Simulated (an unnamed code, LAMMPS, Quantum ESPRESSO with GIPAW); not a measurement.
# B10O15: from melt to NMR spectrum

Which local units give which NMR lines? A small periodic model is made and every site computed. The system is a borate glass of 25 atoms, B10O15.

### Step 1. Melt and quench

A disordered network takes many picoseconds of dynamics to form, which is cheap only with a classical potential.

5 B2O3 are placed at random in a cube, melted at 2200 K and cooled at 20 K/ps under a pair potential with partial charges, then annealed from 600 K and put through a short minimisation. The parameters are a working set for making starting structures, not a validated force field for this composition.

glass.data

```
glass

25 atoms
2 atom types

0 6.6569 xlo xhi
0 6.6569 ylo yhi
0 6.6569 zlo zhi

Masses

1 10.810 # B
2 15.999 # O

Atoms # charge

1 1 1.4175 4.8717 3.9475 4.6487
2 1 1.4175 6.3561 0.2560 6.5505
3 1 1.4175 3.5810 5.8776 3.9755
4 1 1.4175 0.4941 1.3640 4.8143
5 1 1.4175 3.5178 3.7885 1.1298
6 1 1.4175 2.3648 1.3841 4.2441
7 1 1.4175 1.7005 0.2748 6.2421
8 1 1.4175 5.9951 1.6146 1.5138
9 1 1.4175 3.8206 1.9173 2.6522
10 1 1.4175 0.6142 3.2607 5.3319
11 2 -0.9450 0.8746 3.7574 3.4075
12 2 -0.9450 1.3604 2.0358 1.7465
13 2 -0.9450 1.4880 5.7898 2.0902
14 2 -0.9450 5.6146 2.5787 3.3232
15 2 -0.9450 5.4087 4.0326 1.5903
16 2 -0.9450 5.5150 5.3854 5.9694
17 2 -0.9450 2.9158 3.5953 3.9251
18 2 -0.9450 0.7687 5.7313 5.2276
19 2 -0.9450 4.2950 1.6591 4.7156
20 2 -0.9450 4.0753 6.0703 0.8072
21 2 -0.9450 0.1199 6.5171 3.4221
22 2 -0.9450 3.6426 1.9390 0.3563
23 2 -0.9450 1.2898 4.0909 1.0074
24 2 -0.9450 2.8500 4.4445 5.8133
25 2 -0.9450 3.5619 0.1971 5.6500
```

in.glass

```
units metal
atom_style charge
boundary p p p
read_data glass.data
pair_style hybrid/overlay coul/dsf 0.25 8.0 buck 7.0 pedone 4.0
pair_coeff * * coul/dsf
pair_coeff 1 1 buck 484.4 0.35 0.0 # B-B
pair_coeff 1 1 pedone 0.0 1.0 1.0 20.0 # short-range wall
pair_coeff 1 2 buck 206941.81 0.124 35.0018 # B-O
pair_coeff 1 2 pedone 0.0 1.0 1.0 0.3 # short-range wall
pair_coeff 2 2 buck 9022.79 0.265 85.0921 # O-O
pair_coeff 2 2 pedone 0.0 1.0 1.0 30.0 # short-range wall
neigh_modify every 1 delay 0 check yes one 4000
minimize 1e-6 1e-6 300 3000
reset_timestep 0
timestep 0.001
velocity all create 2200 2253 mom yes rot yes
thermo_style custom step temp pe press vol density
thermo 5000
fix 1 all nvt temp 2200 2200 0.1
run 20000
unfix 1
timestep 0.002
thermo 3958
dump 1 all custom 9500 quench.dump id type xs ys zs
dump_modify 1 sort id
fix 2 all nvt temp 2200 300 0.1
run 47500
unfix 2
undump 1
thermo 2500
fix 3 all nvt temp 600 300 0.1
run 15000
unfix 3

minimize 1e-10 1e-8 2000 20000
write_dump all custom final.dump id type xs ys zs modify sort id
```

Run with:

```bash
$ lmp -in in.glass -log none -nocite
```

Numbers of over 12 decimals in the logs are rounded to 6 here.

What it wrote:

```text
LAMMPS
  orthogonal box = (0 0 0) to (6.6569 6.6569 6.6569)
  25 atoms
   Step          Temp          E_pair         E_mol          TotEng         Press
         0   0             -84.038279      0             -84.038279      413972.34
       138   0             -291.13096      0             -291.13096      6143.4609
Loop for 138 steps with 25 atoms
Minimization stats:
  Stopping criterion = linesearch alpha is zero
  Energy initial, next-to-last, final =
     -84.038279  -291.130959585326  -291.130959585326
   Step          Temp          PotEng         Press          Volume        Density
         0   2200          -291.13096      30855.1        294.99598      1.9593782
      5000   2433.2589     -290.26357     -38572.413      294.99598      1.9593782
     10000   1885.1588     -287.52368     -66434.481      294.99598      1.9593782
     15000   1685.599      -289.43075     -13338.161      294.99598      1.9593782
     20000   2029.1997     -288.53422     -48369.962      294.99598      1.9593782
Loop for 20000 steps with 25 atoms
   Step          Temp          PotEng         Press          Volume        Density
     20000   2029.1997     -288.53422     -48369.962      294.99598      1.9593782
     23748   2348.373      -289.75074     -101324.16      294.99598      1.9593782
     27706   1659.1804     -290.10813     -10660.592      294.99598      1.9593782
     31664   1975.5322     -289.36134     -156071.98      294.99598      1.9593782
     35622   1320.0935     -290.27692     -202839.33      294.99598      1.9593782
     39580   1487.9662     -291.44137     -107151.39      294.99598      1.9593782
     43538   1053.2991     -291.47068     -142818.3       294.99598      1.9593782
     47496   1236.8961     -293.88926     -153647.76      294.99598      1.9593782
     51454   997.78929     -292.95668     -89533.359      294.99598      1.9593782
     55412   650.46766     -294.16741     -132847.81      294.99598      1.9593782
     59370   568.17482     -294.43903     -109861.93      294.99598      1.9593782
     63328   638.09796     -294.18952     -168671.84      294.99598      1.9593782
     67286   287.29172     -294.99213     -166511.14      294.99598      1.9593782
     67500   312.42726     -295.44132     -144174.77      294.99598      1.9593782
Loop for 47500 steps with 25 atoms
   Step          Temp          PotEng         Press          Volume        Density
     67500   312.42726     -295.44132     -144174.77      294.99598      1.9593782
     70000   347.64624     -294.8793      -89831.548      294.99598      1.9593782
     72500   450.69479     -294.85776     -125528.36      294.99598      1.9593782
     75000   697.54347     -294.92113     -140030.03      294.99598      1.9593782
     77500   359.75997     -294.41013     -123933.12      294.99598      1.9593782
     80000   478.46186     -295.11443     -119328.25      294.99598      1.9593782
     82500   195.49205     -295.20095     -145331.96      294.99598      1.9593782
Loop for 15000 steps with 25 atoms
   Step          Temp          PotEng         Press          Volume        Density
     82500   195.49205     -295.20095     -145331.96      294.99598      1.9593782
     82521   195.49205     -296.2067      -130557.54      294.99598      1.9593782
Loop for 21 steps with 25 atoms
Minimization stats:
  Stopping criterion = linesearch alpha is zero
  Energy initial, next-to-last, final =
     -295.200951427625  -296.206700293682  -296.206700293682
```

### Step 2. DFT relaxation

Shieldings move by ppm for hundredths of an ångström, so the atoms must first be relaxed by DFT. Cell and atoms are free.

This step: DFT, PBE, plane waves, PAW, scalar-relativistic, relaxation; PAW set soft_1 (unnamed code).

input.yaml

```yaml
crystal:
  lattice:
    - [6.6569, 0.0, 0.0]
    - [0.0, 6.6569, 0.0]
    - [0.0, 0.0, 6.6569]
  atoms:
    - { symbol: B, position: [0.672662, 0.444015, 0.021373] }
    - { symbol: B, position: [0.822034, 0.924848, 0.541519] }
    - { symbol: B, position: [0.231039, 0.973829, 0.443276] }
    - { symbol: B, position: [0.394964, 0.35251, 0.549821] }
    - { symbol: B, position: [0.541677, 0.751192, 0.280628] }
    - { symbol: B, position: [0.562665, 0.087653, 0.837563] }
    - { symbol: B, position: [0.184141, 0.93716, 0.946527] }
    - { symbol: B, position: [0.970886, 0.244511, 0.154862] }
    - { symbol: B, position: [0.811915, 0.396495, 0.503494] }
    - { symbol: B, position: [0.100686, 0.591534, 0.726697] }
    - { symbol: O, position: [0.274514, 0.492717, 0.652553] }
    - { symbol: O, position: [0.073959, 0.079974, 0.065857] }
    - { symbol: O, position: [0.033954, 0.929501, 0.511915] }
    - { symbol: O, position: [0.911455, 0.275917, 0.358271] }
    - { symbol: O, position: [0.351853, 0.835047, 0.333762] }
    - { symbol: O, position: [0.921889, 0.522412, 0.633008] }
    - { symbol: O, position: [0.599889, 0.391499, 0.51078] }
    - { symbol: O, position: [0.111517, 0.752994, 0.865829] }
    - { symbol: O, position: [0.575746, 0.283398, 0.921162] }
    - { symbol: O, position: [0.713532, 0.012214, 0.705878] }
    - { symbol: O, position: [0.316246, 0.163235, 0.492372] }
    - { symbol: O, position: [0.704084, 0.831773, 0.391357] }
    - { symbol: O, position: [0.880823, 0.398137, 0.038595] }
    - { symbol: O, position: [0.582203, 0.600786, 0.133728] }
    - { symbol: O, position: [0.383798, 0.985727, 0.888062] }
  symmetry: { detect: false }
kpoints:
  mp_grid: { grid: [2, 2, 2] }
scf:
  occupations: { method: fermi_dirac, width: 0.05 }
hamiltonian:
  xc: pbe
  pseudopotentials: { kind: paw, paw: { folder: soft_1 } }
output:
  forces: true
  stress: true
relax:
  f_tol: 0.04
  max_steps: 160
  escape_saddle: false
  cell: { stress_tol: 0.4, fix: [] }
```

Run with:

```bash
$ dft run input.yaml --threads 4 --pin off --max-ram 14336MiB --backend cpu --events-out ev --progress --plain --runs-dir out
```

What it wrote:

```text
Engine: dft, aarch64-unknown-linux-gnu
Pseudopotentials: kind: paw
Pseudopotential: B, paw, valence charge 3, recommended cutoff 420 eV (normal), soft_1/B.paw
Pseudopotential: O, paw, valence charge 6, recommended cutoff 420 eV (normal), soft_1/O.paw
Functional definition: PBE
  parameter kappa = 0.804
  parameter beta = 0.066725
  exchange = pbe_x(kappa = kappa, mu = beta*pi^2/3)
  correlation = pbe_c(beta = beta)
Crystal: 25 atoms, lattice volume = 294.996 Å³
Basis set: ecut = 420 eV, 5743 PW (Γ), exchange–correlation on 90×90×90 points (8 copies of the dense FFT grid, shifted against one another)
Bands: 85, of which v1, the nominal top of the filled ones, is band 60 counted from 1 (59 counted from 0)
Symmetry: 1 space group operations
k-points: 8
Non-local potential: B, projectors of the file, l = 0: 2, l = 1: 2, l = 2: 1
Non-local potential: O, projectors of the file, l = 0: 2, l = 1: 2, l = 2: 1
PAW form: soft (Blöchl's): semilocal exchange-correlation on the pseudo side does not see the compensation charge
PAW one-centre angular grid: B, 110 points (default); XC on 64 Gauss nodes
PAW one-centre angular grid: O, 110 points (default); XC on 64 Gauss nodes
Initial density: superposition of atomic densities (chi_scale 0.1, normalization cell, long waves kept (reshape's long-wave potential 0.04 eV rms))
Initial wavefunctions: pseudopotential atomic-orbital guess
Functional: x = pbe(κ = 0.804, μ = 0.219515), c = pbe(β = 0.066725)
SCF iter   1: F=—  HF=-10095.619434 eV  |F-HF|=—  |Δ(HF+E_count)|=         —  Δρ=1.15e-1  dr2=3.46e1  ethr=3.10e-3  ⟨swp⟩=6.1  Hψ=2797  notcnv=0  defer=40
preconditioner: auto → Resta (q_TF=auto, 2.348 Å⁻¹)  ε∞=2.9  [insulator: Δε(μ)=5.913 eV  Ē_g=17.288 eV  σ=0.050 eV  W_gap=1.00  n_scr=80 (ndim 8)  ℏωp=23.7 eV  f_vac=0.109  D(μ)=0.00/eV (n_scr^D=0)  ε∞_Penn≈2.9]
SCF iter   2: F=—  HF=-10086.640332 eV  |F-HF|=—  |Δ(HF+E_count)|=    8.98e0  Δρ=4.15e-2  dr2=2.48e0  ethr=3.10e-3  ⟨swp⟩=3.0  Hψ=1370  notcnv=0  defer=147
SCF iter   3: F=—  HF=-10086.308163 eV  |F-HF|=—  |Δ(HF+E_count)|=   3.32e-1  Δρ=1.99e-2  dr2=8.31e-1  ethr=2.07e-3  ⟨swp⟩=2.5  Hψ=711  notcnv=0  defer=147
SCF iter   4: F=—  HF=-10086.237740 eV  |F-HF|=—  |Δ(HF+E_count)|=   7.04e-2  Δρ=3.24e-3  dr2=2.27e-2  ethr=6.93e-4  ⟨swp⟩=3.0  Hψ=1317  notcnv=0  defer=147
SCF iter   5: F=—  HF=-10086.245567 eV  |F-HF|=—  |Δ(HF+E_count)|=   7.83e-3  Δρ=1.95e-3  dr2=8.78e-3  ethr=1.89e-5  ⟨swp⟩=2.0  Hψ=1065  notcnv=0  defer=147
SCF iter   6: F=—  HF=-10086.247112 eV  |F-HF|=—  |Δ(HF+E_count)|=   1.54e-3  Δρ=6.61e-4  dr2=1.24e-3  ethr=7.32e-6  ⟨swp⟩=2.0  Hψ=854  notcnv=0  defer=147
SCF iter   7: F=—  HF=-10086.247612 eV  |F-HF|=—  |Δ(HF+E_count)|=   5.01e-4  Δρ=2.19e-4  dr2=1.33e-4  ethr=1.03e-6  ⟨swp⟩=2.0  Hψ=853  notcnv=0  defer=147
SCF iter   8: F=—  HF=-10086.247639 eV  |F-HF|=—  |Δ(HF+E_count)|=   2.71e-5  Δρ=6.59e-5  dr2=1.07e-5  ethr=1.11e-7  ⟨swp⟩=2.0  Hψ=989  notcnv=0  defer=147
SCF iter   9: F=—  HF=-10086.247481 eV  |F-HF|=—  |Δ(HF+E_count)|=   1.58e-4  Δρ=1.41e-5  dr2=6.72e-7  ethr=8.90e-9  ⟨swp⟩=2.0  Hψ=1005  notcnv=0  defer=147
SCF iter  10: F=—  HF=-10086.247482 eV  |F-HF|=—  |Δ(HF+E_count)|=   4.73e-7  Δρ=7.07e-6  dr2=1.17e-7  ethr=8.33e-11  ⟨swp⟩=4.6  Hψ=2117  notcnv=0
SCF iter  11: F=-10086.247482 eV  HF=-10086.247482 eV  |F-HF|=1.38e-8  |Δ(HF+E_count)|=   3.09e-8  Δρ=4.03e-6  dr2=3.55e-8  ethr=8.33e-11  ⟨swp⟩=4.0  Hψ=2028  notcnv=0
SCF 1 converged in 11 iterations: F = -10086.247482 eV  dr2 = 3.55e-8
[... from here on, the SCF cycles and remarks between the steps are left out, and one step in 2 is shown ...]
relax step   1: F+E_penalty+E_count = -10086.24748167 eV  Δ(F+E_penalty+E_count) = +0.000e0 eV  max|allowed force component| = 1.687e0 eV/Å  Δτ_max = 0.0000 Å  P = -16.120 GPa  Ω = 294.996 Å³  (11 SCF iters, dr2 threshold 1.00e-7 eV, accepted)
[...]
basis re-selected at this cell: Δ(F+E_penalty+E_count) = -2.556e-2 eV, ΔP = +0.054 GPa vs the last step (what re-selecting the basis moved, of the pressure what is left beyond the Pulay correction that the steps carried, after the strain that the cell walked since its last selection, with what the two solves' SCF thresholds leave and, on support functions, any second-order correction that the steps lacked; it is no m [...]
SCF converged after 5 iterations
Free energy (F): -10092.602546 eV
Harris-Foulkes:  -10092.602546 eV  (|F-HF|=4.36e-9)
Internal energy: -10092.602546 eV  (E = F + TS)
E sigma→0 (E₀):  -10092.602546 eV
Fermi energy:    2.420549 eV
--- Per-component energies (eV) ---
  E_band       = -938.059096
  E_kinetic    = 3036.818224
  E_local      = -10299.394545  (includes V_loc(G=0)·N_el)
  E_nonlocal   = 876.322735
  E_hartree    = 3940.251565
  E_xc         = -1386.400171
  E_vxc        = -1734.453096  (∫ρ·V_xc dr)
  E_paw        = -3239.518551  (= ΣΔE_a)
  E_vpaw       = -697.867937  (= ΣTr[D̂ρ^β])
  E_aug_tail   = 0.012085  (compensation charges beyond the density's cutoff)
  E_ewald      = -3020.693888
  E_smearing   = -0.000000  (= −TS)
  E_closure    = 0.000000  (closes the sum)
  Σ components = -10092.602546   (vs F -10092.602546, Δ=0.00e0)
--- Forces (eV/Å), atoms counted from 1 ---
  atom   1  B      0.00186118     0.00805723     0.00386436
  atom   2  B      0.00161888     0.00443559    -0.00160902
  atom   3  B      0.00368436    -0.00285184     0.00501026
  atom   4  B      0.00360958    -0.00083824    -0.00574326
  atom   5  B     -0.00770560    -0.00847836     0.00223108
  atom   6  B     -0.00209837     0.00669020     0.01513988
  atom   7  B      0.00049800     0.00032123     0.00023410
  atom   8  B      0.00019233    -0.00247839    -0.00003401
  atom   9  B     -0.00262488    -0.00028308    -0.00306942
  atom  10  B      0.00362922    -0.00039710    -0.00134171
  atom  11  O      0.00776959    -0.00824512    -0.00086739
  atom  12  O      0.00462584    -0.00059898    -0.00920195
  atom  13  O      0.00521046     0.00624287    -0.00058703
  atom  14  O     -0.00660342     0.00224378    -0.00072494
[...]
atom  21  O     -0.01082936    -0.00062839     0.00193814
  atom  22  O      0.00326669     0.00586420     0.00699154
  atom  23  O     -0.00514485    -0.00601800     0.00056266
  atom  24  O      0.00103833     0.00640720     0.00189460
  atom  25  O      0.00521412    -0.00198662    -0.00487782
  max |Σ_I F_I| component: 4.07e-6 eV/Å
--- Stress (GPa, compression-positive) ---
       -0.011923       0.007267      -0.001763
        0.007256       0.086996      -0.176709
       -0.001770      -0.176702       0.258632
  P = ⅓ Tr σ = 0.1112 GPa (1.112 kbar)
--- Relaxed structure (29 steps of the walk, 28 accepted, 6 SCFs on fresh bases) ---
  F+E_penalty+E_count = -10092.60254578 eV   max|allowed force component| = 1.514e-2 eV/Å   (the final SCF, on the basis selected at the relaxed cell)
  cell:  # Å, volume = 340.0433 Å³
    - [5.971652, -0.104884, 0.860700]
    - [-0.104884, 7.460342, -1.898273]
    - [0.860700, -1.898273, 8.234156]
  atoms:
    - { symbol: B, position: [0.630996, 0.383457, 0.072227] }
    - { symbol: B, position: [0.872626, 0.882023, 0.511447] }
    - { symbol: B, position: [0.277251, 0.994941, 0.452468] }
    - { symbol: B, position: [0.360543, 0.351520, 0.565922] }
    - { symbol: B, position: [0.598531, 0.738688, 0.314814] }
    - { symbol: B, position: [0.561017, 0.083116, 0.797302] }
    - { symbol: B, position: [0.181012, 0.966424, 0.892503] }
    - { symbol: B, position: [0.957376, 0.260271, 0.171645] }
    - { symbol: B, position: [0.797923, 0.414169, 0.511919] }
    - { symbol: B, position: [0.048329, 0.629889, 0.716385] }
    - { symbol: O, position: [0.260703, 0.537134, 0.653145] }
    - { symbol: O, position: [0.128475, 0.118715, 0.064476] }
    - { symbol: O, position: [0.105597, 0.868016, 0.447187] }
    - { symbol: O, position: [0.960664, 0.359167, 0.352407] }
    - { symbol: O, position: [0.496950, 0.919578, 0.370317] }
    - { symbol: O, position: [0.848594, 0.547432, 0.672237] }
    - { symbol: O, position: [0.592708, 0.326214, 0.508381] }
    - { symbol: O, position: [0.026215, 0.824300, 0.843068] }
    - { symbol: O, position: [0.522100, 0.269485, 0.937613] }
    - { symbol: O, position: [0.772020, 0.031756, 0.676950] }
    - { symbol: O, position: [0.225336, 0.193528, 0.537529] }
    - { symbol: O, position: [0.761741, 0.730897, 0.398555] }
    - { symbol: O, position: [0.805550, 0.299810, 0.095045] }
    - { symbol: O, position: [0.547594, 0.575329, 0.172864] }
    - { symbol: O, position: [0.388279, 0.953218, 0.772481] }
```

Run time: 81 s. Hardware: 4 threads of Arm Neoverse V2, shared host; peak memory 0.96 GiB.

Relaxation path (22 of 35):

```tsv
step	energy less that of the first step (eV)	largest force component (eV/Å)	pressure (GPa)	volume (Å³)
1	0.0000	1.6868	-16.12	295.00
3	-4.2784	0.7963	3.04	285.23
4	-4.4349	0.6220	-0.24	298.83
6	-5.1206	0.1814	-0.55	283.60
7	-5.1825	0.0840	0.03	280.18
9	-5.2327	0.1668	-0.38	280.63
11	-5.4307	0.1866	0.03	273.96
12	-5.4926	0.0647	-0.07	272.20
14	-5.5059	0.0408	0.05	269.75
16*	-5.7458	0.0117	1.01	269.98
17	-5.8680	0.0426	0.69	275.83
19	-5.9199	0.1160	-0.10	286.65
20	-5.9236	0.0234	0.00	286.71
22	-6.0991	0.0361	0.37	295.66
24	-6.0898	0.0282	0.05	304.53
25*	-6.1895	0.0286	0.28	304.53
27	-6.1924	0.1176	-0.10	320.41
29*	-6.2721	0.0104	0.19	319.31
30	-6.2788	0.0177	0.06	327.28
32	-6.2680	0.0132	0.02	332.80
33*	-6.3275	0.0131	0.15	332.80
35*	-6.3551	0.0151	0.11	340.04
```

Relaxation steps marked * repeat the geometry before them on a plane-wave basis chosen anew for their cell, so energy and pressure can jump there. Other such steps can lie between the rows shown. Relaxation step 13 was tried and not accepted.

```tsv
cell as run	before	after	change
a (Å)	6.657	6.034	-9.4 %
b (Å)	6.657	7.699	+15.7 %
c (Å)	6.657	8.494	+27.6 %
α (°)	90.00	117.19	+30.2 %
β (°)	90.00	75.97	-15.6 %
γ (°)	90.00	93.76	+4.2 %
volume (Å³/atom)	11.80	13.60	+15.3 %
```

The atoms that moved most (Å, as changes of fractional coordinates times the final cell):

```tsv
atom	dx	dy	dz	length
O23	-0.391	-0.833	0.587	1.091
O15	0.889	0.546	0.265	1.077
O22	0.361	-0.772	0.300	0.904
O25	-0.069	-0.024	-0.886	0.889
O18	-0.536	0.584	-0.396	0.887
B1	-0.199	-0.544	0.498	0.764
O14	0.280	0.627	-0.164	0.706
O13	0.379	-0.343	-0.355	0.622
```

Final coordinates:

```
B O
1.0
     5.97165   -0.10488    0.86070
    -0.10488    7.46034   -1.89827
     0.86070   -1.89827    8.23416
B O
10 15
Cartesian
  3.7900 2.6574 0.4099
  5.5587 5.5178 3.2881
  1.9407 6.5346 2.0757
  2.6033 1.5104 4.3029
  3.7677 4.8505 1.7052
  4.0277 -0.9523 6.8902
  1.7478 5.4967 5.6703
  5.8376 1.5155 1.7433
  5.1621 2.0344 4.1158
  0.8391 3.3342 4.7447
  2.0627 2.7400 4.5829
  0.8103 0.7498 0.4161
  0.9244 5.6157 2.1254
  6.0024 1.9098 3.0468
  3.1899 6.1053 1.7314
  5.5887 2.7189 5.2265
  3.9428 1.4065 4.0770
  0.7957 4.5464 5.3998
  3.8965 0.1758 7.6583
  5.1896 -1.1291 6.1783
  1.7880 0.3998 4.2527
  4.8152 4.6163 2.5500
  4.8608 1.9718 0.9068
  3.3585 3.9066 0.8026
  2.8836 5.6042 4.8855
```

[end of part 1 of 3]

[Banner, clock, file and message-heading lines were taken out of the pw.x and gipaw.x logs.]

[Logs are printed without paths, hosts, clocks, repeated set-up lines and the standing remarks that a program may print on its own settings, such as how far it seeks lower states.]

[Hosts, paths, dates, database ids (printed as entryN), source tags and the programs' standing remarks are cut or masked in the printed files.]

[Where a shifted k mesh is named, it is that of the shielding runs; field gradients and relaxations by the unnamed code can have run on the unshifted mesh.]

[This study's Quantum ESPRESSO runs used a patched development version (8.0dev).]
